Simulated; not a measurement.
# Simulated STM of Pd(110)-(3x1)-Br, longbridge site, part 2 of 2

Wanted: filled- and empty-state images of Pd(110)-(3x1)-Br, longbridge site.

Plane-wave DFT, PBE, built-in PAW (the session's first sound run).

So far. Step 2 (Relaxation): The work function of the upper face is 5.26 eV.

## Step 3: Images and spectra (continued)

Band density in the cb plane at fractional x = 0.500, with atoms of Pd and Br within 0.2 Å of it.

Ten steps, logarithmic in the rise over the least value, from '0' (0.0 Å⁻³) to '9' (1.7 Å⁻³), each cell a mean:
```
00111123332101233321013433321000000000000000
00011357764213577642102444321000000000000000
00012579996314899964101233210000000000000000
00012589997325899974200111100000000000000000
00012479986214799863100000000000000000000000
00011356664112566542100000000000000000000000
00011123332001233211100000000000000000000000
00111122321001223211110000000000000000000000
00011246653112466532110000000000000000000000
00012478986214788853110000000000000000000000
00012589997325899974210000000000000000000000
00012589997315899863110000000000000000000000
00012367775213677642110000000000000000000000
00011134442101344321110000000000000000000000
00111112221001122111100000000000000000000000
00011234543102345421100000000000000000000000
00012468875213688753100000000000000000000000
00012589997315899974200011000000000000000000
00012589997315899974201222210000000000000000
00012468885214688853102344321000000000000000
00111245543112455431013444421000000000000000
00111112221001222210013301321000000000000000
```
Columns run along c (16.0 Å, from fractional 0.29 to 0.95 of the cell), rows up along b (8.3 Å). Atoms in or near the plane, at fractional coordinates: Pd at (0.41, 0.17), Pd at (0.41, 0.50), Pd at (0.41, 0.83), Pd at (0.53, 0.17), Pd at (0.52, 0.50), Pd at (0.53, 0.83), Br at (0.65, 0.00).

By hand: a state at energy E under a flat barrier decays with κ = 0.512 √(barrier in eV) Å⁻¹. For the window at +0.05 V the mean barrier is 5.26 − (+0.03) = 5.24 eV, so κ = 1.17 Å⁻¹ for states at the zone centre; the fit gives 1.27 Å⁻¹. It is larger, as for states with momentum along the surface, which decay faster.

Over the biases and setpoints the corrugation runs from 1.2 to 2.1 Å.

## Step 4: The same run with other settings

A run with a changed input: it repeats the earlier run that gave the images with kpoints.mp_grid.grid from [16, 8, 1] to [4, 2, 1]; its output block differs too.

Input file input.yaml:

```yaml
crystal:
  lattice:
    - [3.89, 0.0, 0.0]
    - [0.0, 8.2519361364, 0.0]
    - [0.0, 0.0, 24.2882991516]
  atoms:
    - { symbol: Pd, position: [0.0, 0.0, 0.3499627515] }
    - { symbol: Pd, position: [0.0, 0.33333333, 0.3499627515] }
    - { symbol: Pd, position: [0.0, 0.66666667, 0.3499627515] }
    - { symbol: Pd, position: [0.5, 0.16666667, 0.4065876588] }
    - { symbol: Pd, position: [0.5, 0.5, 0.4065876588] }
    - { symbol: Pd, position: [0.5, 0.83333333, 0.4065876588] }
    - { symbol: Pd, position: [0.0, 0.0, 0.465983046] }
    - { symbol: Pd, position: [0.0, 0.333081513, 0.4646896559] }
    - { symbol: Pd, position: [0.0, 0.666918487, 0.4646896559] }
    - { symbol: Pd, position: [0.5, 0.1651551497, 0.5250078645] }
    - { symbol: Pd, position: [0.5, 0.5, 0.5241358478] }
    - { symbol: Pd, position: [0.5, 0.8348448503, 0.5250078645] }
    - { symbol: Pd, position: [0.0, 0.0, 0.585899747] }
    - { symbol: Pd, position: [0.0, 0.3350205824, 0.5780612189] }
    - { symbol: Pd, position: [0.0, 0.6649794176, 0.5780612189] }
    - { symbol: Br, position: [0.5, 0.0, 0.6528982689] }
kpoints:
  mp_grid: { grid: [4, 2, 1] }
hamiltonian:
  xc: pbe
scf:
  occupations: { method: fermi_dirac, width: 0.05 }
  convergence: { dr2_threshold: 1.0e-09 }
  n_extra_bands: 31
efield:
  axis: 3
  dipole_correction: true
  ramp_position: 0.97
  ramp_width: 0.06
output:
  band_densities: [{ e_range: [-0.4, 0] }, { e_range: [0, 0.4] }]
  write_potential: true
  write_density: true
  volumetric_format: npy
```

Launch:

```sh
dft run input.yaml --threads 4 --pin off --max-ram 12288MiB --backend cpu --events-out ev --progress --plain --runs-dir out
```

Elapsed: 30 s, on 4 threads of Arm Neoverse V2, shared host; peak memory 2.4 GiB.

| quantity | this run | earlier run | difference |
| --- | --- | --- | --- |
| work function, upper face (eV) | 5.273 | 5.265 | 0.0086 |
| work function, lower face (eV) | 4.878 | 4.861 | 0.017 |
| dipole along the normal (e·Å) | -0.07008 | -0.07158 | 0.0015 |
| decay constant at -0.4 V (Å⁻¹) | 1.290 | 1.294 | -0.0040 |
| corrugation at -0.4 V, setpoint from 3.5 Å (Å) | 1.769 | 1.934 | -0.16 |
| decay constant at +0.4 V (Å⁻¹) | 1.263 | 1.245 | 0.018 |

What moves beyond 0.01 in its unit (for the dipole 0.5 % and 5e-5 e·Å, for corrugations under 0.1 Å a tenth of their size): corrugation at -0.4 V, setpoint from 3.5 Å (-0.164 Å), dipole along the normal (+0.00151 e·Å), decay constant at +0.4 V (+0.0182 Å⁻¹) and work function, lower face (+0.0171 eV).

The change shows in the results, which are not taken further.

## Step 5: The same run with other settings

An input spoilt on purpose, to show how the run answers: it repeats the earlier run that gave the images with basis.ecutrho_ratio to 1, and scf.max_iter set to 50; its output block differs too.

input.yaml: that of step 4 with these lines changed.

```diff
@@ -23,3 +23,3 @@
 kpoints:
-  mp_grid: { grid: [4, 2, 1] }
+  mp_grid: { grid: [16, 8, 1] }
 hamiltonian:
@@ -30,2 +30,3 @@
   n_extra_bands: 31
+  max_iter: 50
 efield:
@@ -40 +41,3 @@
   volumetric_format: npy
+basis:
+  ecutrho_ratio: 1
```

The job ended after 5 min (4 threads; peak memory 6.7 GiB; 20 min of CPU time).

| quantity | this run | earlier run | difference |
| --- | --- | --- | --- |
| work function, upper face (eV) | 5.266 | 5.265 | 8.6e-4 |
| work function, lower face (eV) | 4.887 | 4.861 | 0.026 |
| dipole along the normal (e·Å) | -0.06753 | -0.07158 | 0.0041 |

What moves beyond 0.01 in its unit (for the dipole 0.5 % and 5e-5 e·Å): dipole along the normal (+0.00405 e·Å) and work function, lower face (+0.0259 eV).

With this change the program also warns of density in the ramp of the sawtooth; these numbers are not the system's.

## Step 6: What came out

```yaml
work_function: 5.26 eV
filled_states_sample_bias_minus_0p05_v_setpoint_the_mean_density_at_3p5_a: corrugation 1.7 Å, highest over Br
filled_states_sample_bias_minus_0p4_v_setpoint_the_mean_density_at_3p5_a: corrugation 1.9 Å, highest over Br
filled_states_sample_bias_minus_1p2_v_setpoint_the_mean_density_at_3p5_a: corrugation 1.6 Å, highest over Br
empty_states_sample_bias_plus_0p05_v_setpoint_the_mean_density_at_3p5_a: corrugation 2.1 Å, highest over Br
empty_states_sample_bias_plus_0p4_v_setpoint_the_mean_density_at_3p5_a: corrugation 2.1 Å, highest over Br
empty_states_sample_bias_plus_1p2_v_setpoint_the_mean_density_at_3p5_a: corrugation 1.2 Å, highest over Br
```

The bright spots lie over Br in the filled states and over Br in the empty states, with corrugations from 1.2 to 2.1 Å. Between 3 and 5 Å the density falls as exp(−2κz) with κ from 1.17 to 1.32 Å⁻¹, so the current drops by a factor of 10 to 14 per ångström. Windows of 0.1 eV or less hold few states of the mesh, so their images are sensitive to sampling. The Tersoff-Hamann model takes an s-wave tip and leaves out forces between tip and sample. The in-plane cell was held at the value typed in, not relaxed. Spin-orbit coupling is left out, which matters for the bands of elements this heavy.

[Logs are printed without paths, hosts, clocks, repeated set-up lines and the standing remarks that a program may print on its own settings, such as how far it seeks lower states.]

[Hosts, paths, dates, database ids (printed as entryN), source tags and the programs' standing remarks are cut or masked in the printed files.]
